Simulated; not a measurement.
## λ, α²F and ρ(T) of SrNiPd in the AlB2 type

Aim: how strongly do electrons couple to phonons in SrNiPd in the AlB2 type, and what resistivity does that give?

Method: DFT PBE, scalar-relativistic, plane waves, PAW; PAW set soft_1.

The structure was built from a prototype and need not be the compound's stable phase.

**1. The structure**

It takes space group P-6m2 (No. 187, hexagonal). The conventional cell has a = 4.481 Å, b = 4.481 Å, c = 4.705 Å, α = 90.00°, β = 90.00°, γ = 120.00°. Nearest to Sr lie 6 Ni at 3.50 Å and 6 Pd at 3.50 Å. Pd has 3 Ni at 2.59 Å and 6 Sr at 3.50 Å nearest. Nearest to Ni lie 3 Pd at 2.59 Å and 6 Sr at 3.50 Å. Farther neighbours are not listed.

**2. Rough relaxation**

The start is far from rest, so a relaxation with loose thresholds does the first part.

File input.yaml:

```yaml
crystal:
  lattice:
    - [4.48084, 0.0, 0.0]
    - [-2.24042, 3.88052, 0.0]
    - [0.0, 0.0, 4.70488]
  atoms:
    - { symbol: Sr, position: [0.0, 0.0, 0.0] }
    - { symbol: Pd, position: [0.33333333, 0.66666667, 0.5] }
    - { symbol: Ni, position: [0.66666667, 0.33333333, 0.5] }
kpoints:
  mp_grid: { grid: [6, 6, 4] }
hamiltonian:
  xc: pbe
  pseudopotentials: { kind: paw, paw: { folder: soft_1 } }
scf:
  occupations: { method: gaussian, width: 0.1 }
output:
  forces: true
  stress: true
  eigenvalues: true
relax:
  adjacent_minimum: "off"
  f_tol: 0.05
  max_steps: 80
  cell: { stress_tol: 0.5 }
```

Launch:

```console
$ dft run input.yaml --threads 4 --pin off --max-ram 12288MiB --backend cpu --events-out ev --progress --plain --runs-dir out
```

Numbers of over 12 decimals in the logs are rounded to 6 here.

Output:

```text
The last accepted step is kept in <dir> (removed where the run ends without a failure and the disk answers)
Engine: dft, aarch64-unknown-linux-gnu
Pseudopotentials: kind: paw
Pseudopotential: Sr, paw, valence charge 10, recommended cutoff 420 eV (normal), soft_1/Sr.paw
Pseudopotential: Pd, paw, valence charge 18, recommended cutoff 420 eV (normal), soft_1/Pd.paw
Pseudopotential: Ni, paw, valence charge 18, recommended cutoff 420 eV (normal), soft_1/Ni.paw
Functional definition: PBE
  parameter kappa = 0.804
  parameter beta = 0.066725
  exchange = pbe_x(kappa = kappa, mu = beta*pi^2/3)
  correlation = pbe_c(beta = beta)
Crystal: 3 atoms, lattice volume = 81.808 Å³
Basis set: ecut = 420 eV, 1605 PW (Γ), exchange–correlation on 60×60×64 points (8 copies of the dense FFT grid, shifted against one another)
Bands: 28, of which v1, the nominal top of the filled ones, is band 23 counted from 1 (22 counted from 0)
Symmetry: 12 space group operations
Space group: P-6m2 (ITA 187), of the structure as read, at distance tolerance 4.3e-5 Å
k-points: 21 of 144 (time reversal used)
Non-local potential: Sr, projectors of the file, l = 0: 3, l = 1: 2, l = 2: 2
Non-local potential: Pd, projectors of the file, l = 0: 2, l = 1: 2, l = 2: 2, l = 3: 1
Non-local potential: Ni, projectors of the file, l = 0: 3, l = 1: 2, l = 2: 3, l = 3: 1
PAW form: soft (Blöchl's): semilocal exchange-correlation on the pseudo side does not see the compensation charge
PAW one-centre angular grid: Sr, 110 points (default); XC on 64 Gauss nodes
PAW one-centre angular grid: Pd, 590 points (default); XC on 64 Gauss nodes
PAW one-centre angular grid: Ni, 590 points (default); XC on 64 Gauss nodes
Initial density: superposition of atomic densities (chi_scale 0.1, normalization cell, long waves kept (reshape's long-wave potential 0.00 eV rms))
Initial wavefunctions: pseudopotential atomic-orbital guess
Functional: x = pbe(κ = 0.804, μ = 0.219515), c = pbe(β = 0.066725)
SCF iter   1: F=—  HF=-16376.910969 eV  |F-HF|=—  |Δ(HF+E_count)|=         —  Δρ=4.11e-1  dr2=2.49e2  ethr=3.10e-3  ⟨swp⟩=8.0  Hψ=3081  notcnv=0
preconditioner: auto → Kerker (q_TF=auto, 2.479 Å⁻¹)  [metal: Δε(μ)=0.013 eV  Ē_g=4.676 eV  σ=0.100 eV  W_gap=0.07  n_scr=20 (ndim 8)  ℏωp=19.3 eV  f_vac=0.000  D(μ)=3.68/eV (n_scr^D=28)]
SCF iter   2: F=—  HF=-16360.434517 eV  |F-HF|=—  |Δ(HF+E_count)|=    1.65e1  Δρ=1.93e-1  dr2=2.81e1  ethr=3.10e-3  ⟨swp⟩=4.0  Hψ=1660  notcnv=0
SCF iter   3: F=—  HF=-16357.685875 eV  |F-HF|=—  |Δ(HF+E_count)|=    2.75e0  Δρ=6.91e-2  dr2=4.26e0  ethr=3.10e-3  ⟨swp⟩=2.9  Hψ=1378  notcnv=0  defer=8
SCF iter   4: F=—  HF=-16357.292459 eV  |F-HF|=—  |Δ(HF+E_count)|=   3.93e-1  Δρ=1.74e-2  dr2=4.78e-1  ethr=3.10e-3  ⟨swp⟩=2.3  Hψ=958  notcnv=0  defer=10
SCF iter   5: F=—  HF=-16357.217687 eV  |F-HF|=—  |Δ(HF+E_count)|=   7.48e-2  Δρ=5.29e-3  dr2=3.34e-2  ethr=1.04e-3  ⟨swp⟩=2.6  Hψ=908  notcnv=0  defer=10
SCF iter   6: F=—  HF=-16357.220309 eV  |F-HF|=—  |Δ(HF+E_count)|=   2.62e-3  Δρ=2.51e-3  dr2=9.00e-3  ethr=7.27e-5  ⟨swp⟩=1.3  Hψ=759  notcnv=0  defer=9
SCF iter   7: F=—  HF=-16357.219640 eV  |F-HF|=—  |Δ(HF+E_count)|=   6.68e-4  Δρ=2.26e-3  dr2=7.13e-3  ethr=1.96e-5  ⟨swp⟩=1.0  Hψ=576  notcnv=0  defer=9
SCF iter   8: F=—  HF=-16357.218426 eV  |F-HF|=—  |Δ(HF+E_count)|=   1.21e-3  Δρ=1.01e-3  dr2=1.46e-3  ethr=1.55e-5  ⟨swp⟩=1.1  Hψ=579  notcnv=0  defer=9
SCF iter   9: F=—  HF=-16357.218207 eV  |F-HF|=—  |Δ(HF+E_count)|=   2.19e-4  Δρ=1.91e-4  dr2=2.44e-5  ethr=3.18e-6  ⟨swp⟩=2.0  Hψ=724  notcnv=0  defer=9
SCF iter  10: F=—  HF=-16357.218155 eV  |F-HF|=—  |Δ(HF+E_count)|=   5.21e-5  Δρ=7.79e-5  dr2=9.13e-6  ethr=5.31e-8  ⟨swp⟩=2.3  Hψ=918  notcnv=0  defer=9
SCF iter  11: F=—  HF=-16357.218155 eV  |F-HF|=—  |Δ(HF+E_count)|=   9.61e-8  Δρ=2.24e-5  dr2=7.67e-7  ethr=1.98e-8  ⟨swp⟩=2.0  Hψ=736  notcnv=0  defer=9
SCF iter  12: F=—  HF=-16357.218155 eV  |F-HF|=—  |Δ(HF+E_count)|=   6.83e-9  Δρ=9.62e-6  dr2=1.33e-7  ethr=1.67e-9  ⟨swp⟩=2.6  Hψ=1003  notcnv=0  defer=9
SCF iter  13: F=-16357.218155 eV  HF=-16357.218155 eV  |F-HF|=6.21e-9  |Δ(HF+E_count)|=   8.51e-9  Δρ=3.42e-6  dr2=1.19e-8  ethr=2.17e-10  ⟨swp⟩=9.6  Hψ=2715  notcnv=0
SCF 1 converged in 13 iterations: F = -16357.218155 eV  dr2 = 1.19e-8
  greatest PAW one-centre occupation: 1.001 electrons in one spin orbital (limit 2), on the Ni atom at site 2 (counted from 0), in its partial waves of l = 1
relax step   1: F+E_penalty+E_count = -16357.21815485 eV  Δ(F+E_penalty+E_count) = +0.000e0 eV  max|allowed force component| = 5.397e-17 eV/Å  Δτ_max = 0.0000 Å  P = -8.213 GPa  Ω = 81.808 Å³  (13 SCF iters, dr2 threshold 1.00e-7 eV, accepted)
Crystal: 3 atoms, lattice volume = 70.576 Å³
Basis set: ecut = 420 eV, 1413 PW (Γ), exchange–correlation on 60×60×64 points (8 copies of the dense FFT grid, shifted against one another)
Initial density: handed on by an earlier stage of this run
Initial wavefunctions: those handed on with the density
SCF iter   1: F=—  HF=-16357.899700 eV  |F-HF|=—  |Δ(HF+E_count)|=         —  Δρ=3.94e-2  dr2=1.94e0  ethr=3.10e-3  ⟨swp⟩=5.8  Hψ=2428  notcnv=0
preconditioner: auto → Kerker (q_TF=auto, 2.540 Å⁻¹)  [metal: Δε(μ)=0.052 eV  Ē_g=7.864 eV  σ=0.100 eV  W_gap=0.27  n_scr=20 (ndim 8)  ℏωp=23.4 eV  f_vac=0.000  D(μ)=1.13/eV (n_scr^D=8)]
SCF iter   2: F=—  HF=-16357.708374 eV  |F-HF|=—  |Δ(HF+E_count)|=   1.91e-1  Δρ=1.69e-2  dr2=4.36e-1  ethr=3.10e-3  ⟨swp⟩=1.9  Hψ=815  notcnv=0  defer=4
preconditioner: auto → Resta (q_TF=auto, 2.540 Å⁻¹)  ε∞=9.7  [insulator: Δε(μ)=0.103 eV  Ē_g=7.920 eV  σ=0.100 eV  W_gap=0.51  n_scr=20 (ndim 8)  ℏωp=23.4 eV  f_vac=0.000  D(μ)=1.17/eV (n_scr^D=8)  ε∞_Penn≈9.7]
SCF iter   3: F=—  HF=-16357.641953 eV  |F-HF|=—  |Δ(HF+E_count)|=   6.64e-2  Δρ=3.79e-3  dr2=2.90e-2  ethr=9.47e-4  ⟨swp⟩=2.0  Hψ=718  notcnv=0  defer=14
SCF iter   4: F=—  HF=-16357.636724 eV  |F-HF|=—  |Δ(HF+E_count)|=   5.23e-3  Δρ=1.58e-3  dr2=2.07e-3  ethr=6.31e-5  ⟨swp⟩=1.8  Hψ=850  notcnv=0  defer=14
SCF iter   5: F=—  HF=-16357.636516 eV  |F-HF|=—  |Δ(HF+E_count)|=   2.08e-4  Δρ=5.60e-4  dr2=1.47e-4  ethr=4.50e-6  ⟨swp⟩=2.3  Hψ=780  notcnv=0  defer=14
SCF iter   6: F=—  HF=-16357.636507 eV  |F-HF|=—  |Δ(HF+E_count)|=   9.50e-6  Δρ=1.44e-4  dr2=1.34e-5  ethr=3.21e-7  ⟨swp⟩=2.0  Hψ=666  notcnv=0  defer=14
SCF iter   7: F=—  HF=-16357.636507 eV  |F-HF|=—  |Δ(HF+E_count)|=   4.92e-7  Δρ=4.40e-5  dr2=1.84e-6  ethr=2.92e-8  ⟨swp⟩=2.1  Hψ=985  notcnv=0  defer=14
SCF iter   8: F=-16357.636507 eV  HF=-16357.636507 eV  |F-HF|=2.96e-8  |Δ(HF+E_count)|=   4.24e-7  Δρ=1.56e-5  dr2=2.58e-7  ethr=6.52e-10  ⟨swp⟩=10.7  Hψ=2997  notcnv=0
SCF 2 converged in 8 iterations: F = -16357.636507 eV  dr2 = 2.58e-7
relax step   2: F+E_penalty+E_count = -16357.63650654 eV  Δ(F+E_penalty+E_count) = -4.184e-1 eV  max|allowed force component| = 2.375e-16 eV/Å  Δτ_max = 0.0000 Å  P = -2.819 GPa  Ω = 70.576 Å³  energy of the carried Pulay correction = +1.903e-3 eV  (8 SCF iters, dr2 threshold 3.00e-7 eV, accepted)
Crystal: 3 atoms, lattice volume = 65.630 Å³
Basis set: ecut = 420 eV, 1245 PW (Γ), exchange–correlation on 60×60×64 points (8 copies of the dense FFT grid, shifted against one another)
iter 1 solved again at ethr=8.06e-4 eV; its pass at ethr=3.10e-3 eV (dr2=3.71e-1 eV) is discarded
SCF iter   1: F=—  HF=-16357.721600 eV  |F-HF|=—  |Δ(HF+E_count)|=         —  Δρ=1.81e-2  dr2=3.76e-1  ethr=8.06e-4  ⟨swp⟩=1.0  Hψ=3047  notcnv=0
preconditioner: auto → Kerker (q_TF=auto, 2.571 Å⁻¹)  [metal: Δε(μ)=0.010 eV  Ē_g=8.131 eV  σ=0.100 eV  W_gap=0.06  n_scr=20 (ndim 8)  ℏωp=24.3 eV  f_vac=0.000  D(μ)=1.08/eV (n_scr^D=2)]
SCF iter   2: F=—  HF=-16357.679160 eV  |F-HF|=—  |Δ(HF+E_count)|=   4.24e-2  Δρ=7.90e-3  dr2=8.83e-2  ethr=8.06e-4  ⟨swp⟩=2.0  Hψ=650  notcnv=0
SCF iter   3: F=—  HF=-16357.664905 eV  |F-HF|=—  |Δ(HF+E_count)|=   1.43e-2  Δρ=1.78e-3  dr2=5.31e-3  ethr=1.92e-4  ⟨swp⟩=1.8  Hψ=630  notcnv=0
SCF iter   4: F=—  HF=-16357.663971 eV  |F-HF|=—  |Δ(HF+E_count)|=   9.33e-4  Δρ=8.14e-4  dr2=5.84e-4  ethr=1.15e-5  ⟨swp⟩=2.3  Hψ=970  notcnv=0
SCF iter   5: F=—  HF=-16357.663896 eV  |F-HF|=—  |Δ(HF+E_count)|=   7.48e-5  Δρ=4.20e-4  dr2=8.34e-5  ethr=1.27e-6  ⟨swp⟩=2.4  Hψ=796  notcnv=0
SCF iter   6: F=—  HF=-16357.663881 eV  |F-HF|=—  |Δ(HF+E_count)|=   1.51e-5  Δρ=1.23e-4  dr2=1.15e-5  ethr=1.81e-7  ⟨swp⟩=2.0  Hψ=683  notcnv=0
SCF iter   7: F=—  HF=-16357.663881 eV  |F-HF|=—  |Δ(HF+E_count)|=   7.26e-7  Δρ=2.66e-5  dr2=6.77e-7  ethr=2.49e-8  ⟨swp⟩=2.1  Hψ=837  notcnv=0
SCF iter   8: F=-16357.663881 eV  HF=-16357.663881 eV  |F-HF|=2.21e-8  |Δ(HF+E_count)|=   3.06e-8  Δρ=1.71e-5  dr2=2.31e-7  ethr=6.52e-10  ⟨swp⟩=9.4  Hψ=2975  notcnv=0
SCF 3 converged in 8 iterations: F = -16357.663881 eV  dr2 = 2.31e-7
relax step   3: F+E_penalty+E_count = -16357.66388052 eV  Δ(F+E_penalty+E_count) = -2.737e-2 eV  max|allowed force component| = 1.820e-16 eV/Å  Δτ_max = 0.0000 Å  P = +1.445 GPa  Ω = 65.630 Å³  energy of the carried Pulay correction = +2.814e-3 eV  (8 SCF iters, dr2 threshold 3.00e-7 eV, accepted)
[...]
relax step   4: F+E_penalty+E_count = -16357.66973764 eV  Δ(F+E_penalty+E_count) = -5.857e-3 eV  max|allowed force component| = 6.785e-17 eV/Å  Δτ_max = 0.0000 Å  P = -0.108 GPa  Ω = 67.090 Å³  energy of the carried Pulay correction = +2.530e-3 eV  (7 SCF iters, dr2 threshold 3.00e-7 eV, accepted)
Basis set: ecut = 420 eV, 1269 PW (Γ), exchange–correlation on 60×60×60 points (8 copies of the dense FFT grid, shifted against one another)
Initial wavefunctions: pseudopotential atomic-orbital guess (no wavefunctions were taken with the density)
iter 1 solved again at ethr=2.40e-5 eV; its pass at ethr=3.10e-3 eV (dr2=1.10e-2 eV) is discarded
SCF iter   1: F=—  HF=-16357.666214 eV  |F-HF|=—  |Δ(HF+E_count)|=         —  Δρ=3.88e-4  dr2=2.73e-5  ethr=2.40e-5  ⟨swp⟩=2.0  Hψ=3930  notcnv=0
eigensolver tolerance schedule: the retry pair's looser diagonalisation over-reported the residual by 404.07 of it (diagonalisation noise at an unbounded share of the residual, at the tolerance the schedule requests for it); recorded, not acted on — ethr = c·dr2/N_el stays at c = 1.0e-1
preconditioner: auto → Kerker (q_TF=auto, 2.562 Å⁻¹)  [metal: Δε(μ)=0.047 eV  Ē_g=8.141 eV  σ=0.100 eV  W_gap=0.25  n_scr=20 (ndim 8)  ℏωp=24.0 eV  f_vac=0.000  D(μ)=1.27/eV (n_scr^D=8)]
SCF iter   2: F=—  HF=-16357.666275 eV  |F-HF|=—  |Δ(HF+E_count)|=   6.16e-5  Δρ=2.98e-4  dr2=2.85e-5  ethr=5.93e-8  ⟨swp⟩=3.1  Hψ=1322  notcnv=0
SCF iter   3: F=—  HF=-16357.666282 eV  |F-HF|=—  |Δ(HF+E_count)|=   6.51e-6  Δρ=5.89e-5  dr2=1.21e-6  ethr=5.93e-8  ⟨swp⟩=2.6  Hψ=998  notcnv=0
SCF iter   4: F=—  HF=-16357.666275 eV  |F-HF|=—  |Δ(HF+E_count)|=   6.80e-6  Δρ=1.90e-5  dr2=1.64e-7  ethr=2.63e-9  ⟨swp⟩=2.7  Hψ=1046  notcnv=0
SCF iter   5: F=—  HF=-16357.666275 eV  |F-HF|=—  |Δ(HF+E_count)|=   6.68e-8  Δρ=9.27e-6  dr2=5.43e-8  ethr=3.57e-10  ⟨swp⟩=2.0  Hψ=1072  notcnv=0
SCF iter   6: F=-16357.666275 eV  HF=-16357.666275 eV  |F-HF|=5.64e-10  |Δ(HF+E_count)|=  7.22e-10  Δρ=1.02e-6  dr2=9.34e-10  ethr=6.52e-12  ⟨swp⟩=4.2  Hψ=2495  notcnv=0
SCF 5 converged in 6 iterations: F = -16357.666275 eV  dr2 = 9.34e-10
relax step   5: F+E_penalty+E_count = -16357.66627490 eV  Δ(F+E_penalty+E_count) = +3.463e-3 eV  max|allowed force component| = 1.095e-16 eV/Å  Δτ_max = 0.0000 Å  P = -0.101 GPa  Ω = 67.090 Å³  stress off target by 1.03e-1 GPa  SCF on the basis re-selected at this cell (its energy is not comparable with the rows above)  (6 SCF iters)
basis re-selected at this cell: Δ(F+E_penalty+E_count) = +3.463e-3 eV, ΔP = +0.007 GPa vs the last step (what re-selecting the basis moved, of the pressure what is left beyond the Pulay correction that the steps carried, after the strain that the cell walked since its last selection, with what the two solves' SCF thresholds leave and, on support functions, any second-order correction that the steps lacked; it is no measure of the basis error at this ecutwfc). The dense FFT grid was sized anew with the basis: this SCF ran on 30×30×30 points, the steps before it on 30×30×32, so part of this shift can come from that change (see relax.cell in the input reference). [rest of the remark cut]
SCF converged after 6 iterations
Free energy (F): -16357.666275 eV
Harris-Foulkes:  -16357.666275 eV  (|F-HF|=5.64e-10)
Internal energy: -16357.659920 eV  (E = F + TS)
E sigma→0 (E₀):  -16357.663097 eV
Entropy (-TS):   -0.006355 eV (-2.118 meV/atom)
Fermi energy:    10.800346 eV
--- Per-component energies (eV) ---
  E_band       = -759.060886
  E_kinetic    = 1024.599319
  E_local      = -7770.471587  (includes V_loc(G=0)·N_el)
  E_nonlocal   = 488.368309
  E_hartree    = 3526.196377
  E_xc         = -425.893257
  E_vxc        = -475.142342  (∫ρ·V_xc dr)
  E_paw        = -8163.255057  (= ΣΔE_a)
  E_vpaw       = -1078.805906  (= ΣTr[D̂ρ^β])
  E_aug_tail   = 0.001178  (compensation charges beyond the density's cutoff)
  E_ewald      = -5037.205203
  E_smearing   = -0.006355  (= −TS)
  E_closure    = 0.000000  (closes the sum)
  Σ components = -16357.666275   (vs F -16357.666275, Δ=0.00e0)
--- Forces (eV/Å), atoms counted from 1 ---
  atom   1  Sr    -0.00000000    -0.00000000     0.00000000
  atom   2  Pd     0.00000000     0.00000000    -0.00000000
  atom   3  Ni     0.00000000    -0.00000000     0.00000000
  max |Σ_I F_I| component: 1.16e-16 eV/Å
--- Stress (GPa, compression-positive) ---
       -0.100100      -0.000000      -0.000000
       -0.000000      -0.100100      -0.000000
       -0.000000      -0.000000      -0.103474
  P = ⅓ Tr σ = -0.1012 GPa (-1.012 kbar)
--- Band table (eV; the first three rows and the last of 21) ---
  k-point 0: bands = [... 19 lower, 9.5765, 10.2746, 10.3010, 10.3010, 13.9158, 14.0031, 14.0031, 14.2651, ... 1 higher]
  k-point 1: bands = [... 19 lower, 9.5327, 10.3545, 10.3545, 10.3749, 11.6286, 14.6273, 14.6273, 15.5469, ... 1 higher]
  k-point 2: bands = [... 19 lower, 9.5033, 9.5033, 10.4033, 10.4033, 10.5402, 15.6275, 15.6275, 16.1683, ... 1 higher]
  k-point 20: bands = [... 19 lower, 10.1268, 10.5007, 10.5706, 10.6777, 11.1442, 12.5541, 12.7291, 12.7737, ... 1 higher]
--- Relaxed structure (4 steps of the walk, 4 accepted, 1 SCFs on fresh bases) ---
  F+E_penalty+E_count = -16357.66627490 eV   max|allowed force component| = 1.095e-16 eV/Å   (the final SCF, on the basis selected at the relaxed cell)
  cell:  # Å, volume = 67.0895 Å³
    - [4.218404, -2.9136184797706624e-17, 0]
    - [-2.109202, 3.653245, 0]
    - [0, 0, 4.353391]
  atoms:
    - { symbol: Sr, position: [0, 0, 0] }
    - { symbol: Pd, position: [0.333333, 0.666667, 0.500000] }
    - { symbol: Ni, position: [0.666667, 0.333333, 0.500000] }
```

Run time: 8.6 s. Hardware: 4 threads of Arm Neoverse V1, shared host; peak memory 0.43 GiB.

This run has no spin polarisation, although Ni can carry a moment.

Relaxation path:

| step | energy less that of the first step (eV) | largest force component (eV/Å) | pressure (GPa) | volume (Å³) |
| --- | --- | --- | --- | --- |
| 1 | 0.0000 | 0.0000 | -8.21 | 81.81 |
| 2 | -0.4184 | 0.0000 | -2.82 | 70.58 |
| 3 | -0.4457 | 0.0000 | 1.45 | 65.63 |
| 4 | -0.4516 | 0.0000 | -0.11 | 67.09 |
| 5* | -0.4481 | 0.0000 | -0.10 | 67.09 |

Relaxation steps marked * repeat the geometry before them on a plane-wave basis chosen anew for their cell, so energy and pressure can jump there.

The run keeps the 12 symmetry operations that it works with, so distortions that break them were not tested.

| conventional cell, symmetrised | before | after | change |
| --- | --- | --- | --- |
| a (Å) | 4.481 | 4.218 | -5.9 % |
| b (Å) | 4.481 | 4.218 | -5.9 % |
| c (Å) | 4.705 | 4.353 | -7.5 % |
| volume (Å³/atom) | 27.27 | 22.36 | -18.0 % |

Final coordinates:

```xyz
3
Lattice="4.2184 0.0000 0.0000 -2.1092 3.6532 0.0000 0.0000 0.0000 4.3534" Properties=species:S:1:pos:R:3 pbc="T T T"
Sr    0.0000    0.0000    0.0000
Pd    0.0000    2.4355    2.1767
Ni    2.1092    1.2177    2.1767
```

Numbers from this step:

| Property | Result |
| --- | --- |
| pressure | -0.1012 GPa |
| volume per atom | 22.36 Å³/atom |
| metallic on mesh | yes |
| gap on the k-mesh | 0 eV |

The largest force is now zero by symmetry and the largest stress component 0.10 GPa.

**3. Relaxation**

The structure is brought to rest under this functional.

input.yaml, the sections that differ from step 2:

```yaml
crystal:
  lattice:
    - [4.2184038446, 0.0, 0.0]
    - [-2.1092019223, 3.6532448928, 0.0]
    - [0.0, 0.0, 4.3533910894]
  atoms:
    - { symbol: Sr, position: [0.0, 0.0, 0.0] }
    - { symbol: Pd, position: [0.3333333333, 0.6666666667, 0.5] }
    - { symbol: Ni, position: [0.6666666667, 0.3333333333, 0.5] }
kpoints:
  mp_grid: { grid: [9, 9, 8] }
relax:
  adjacent_minimum: "off"
  f_tol: 0.005
  max_steps: 80
  cell: { stress_tol: 0.05 }
# hamiltonian, scf, output: as in step 2
```

Output:

```text
[the first part of the log is left out]
  E_vxc        = -475.179630  (∫ρ·V_xc dr)
  E_paw        = -8163.044134  (= ΣΔE_a)
  E_vpaw       = -1078.435327  (= ΣTr[D̂ρ^β])
  E_aug_tail   = 0.001166  (compensation charges beyond the density's cutoff)
  E_ewald      = -5032.270470
  E_smearing   = -0.006895  (= −TS)
  E_closure    = -0.000000  (closes the sum)
  Σ components = -16357.666327   (vs F -16357.666327, Δ=0.00e0)
[...]
--- Stress (GPa, compression-positive) ---
        0.009879       0.000000      -0.000000
       -0.000000       0.009879      -0.000000
       -0.000000      -0.000000       0.005968
  P = ⅓ Tr σ = 0.0086 GPa (0.086 kbar)
--- Band table (eV; the first three rows and the last of 60) ---
[...]
--- Relaxed structure (3 steps of the walk, 3 accepted, 1 SCFs on fresh bases) ---
[...]
cell:  # Å, volume = 67.1047 Å³
    - [4.212809, 0.0, 0]
    - [-2.106404, 3.648399, 1.0532770683283886e-19]
    - [0, 1.2551381411464044e-19, 4.365948]
  atoms:
    - { symbol: Sr, position: [0, 0, 0] }
    - { symbol: Pd, position: [0.333333, 0.666667, 0.500000] }
    - { symbol: Ni, position: [0.666667, 0.333333, 0.500000] }
```

Elapsed: 15 s, on 4 threads; peak memory 0.49 GiB; 57 s of CPU time.

Relaxation path:

| step | energy less that of the first step (eV) | largest force component (eV/Å) | pressure (GPa) | volume (Å³) |
| --- | --- | --- | --- | --- |
| 1 | 0.0000 | 0.0000 | -0.05 | 67.09 |
| 2 | -0.0001 | 0.0000 | -0.03 | 67.13 |
| 3 | -0.0002 | 0.0000 | 0.01 | 67.10 |
| 4 | -0.0002 | 0.0000 | 0.01 | 67.10 |

The log counts 1 steps on a newly chosen plane-wave basis, not all of them marked here; energy and pressure can jump at such steps.

| conventional cell, symmetrised | before | after | change |
| --- | --- | --- | --- |
| a (Å) | 4.218 | 4.213 | -0.1 % |
| b (Å) | 4.218 | 4.213 | -0.1 % |
| c (Å) | 4.353 | 4.366 | +0.3 % |
| volume (Å³/atom) | 22.36 | 22.37 | +0.0 % |

The relaxed structure:

```cif
data_structure
_symmetry_space_group_name_H-M 'P 1'
_symmetry_Int_Tables_number 1
_cell_length_a 4.2128
_cell_length_b 4.2128
_cell_length_c 4.3659
_cell_angle_alpha 90.000
_cell_angle_beta 90.000
_cell_angle_gamma 120.000
_cell_volume 67.10
loop_
_atom_site_label
_atom_site_type_symbol
_atom_site_fract_x
_atom_site_fract_y
_atom_site_fract_z
_atom_site_occupancy
Sr1 Sr 0.00000 0.00000 0.00000 1
Pd2 Pd 0.33333 0.66667 0.50000 1
Ni3 Ni 0.66667 0.33333 0.50000 1
```

This step gave:

```
pressure        : 0.008575 GPa
volume per atom : 22.37 Å³/atom
```

The largest force is now zero by symmetry and the largest stress component 0.0099 GPa.

(Continued in part 2 of 4.)

[Logs are printed without paths, hosts, clocks, repeated set-up lines and the standing remarks that a program may print on its own settings, such as how far it seeks lower states.]

[Hosts, paths, dates, database ids (printed as entryN), source tags and the programs' standing remarks are cut or masked in the printed files.]
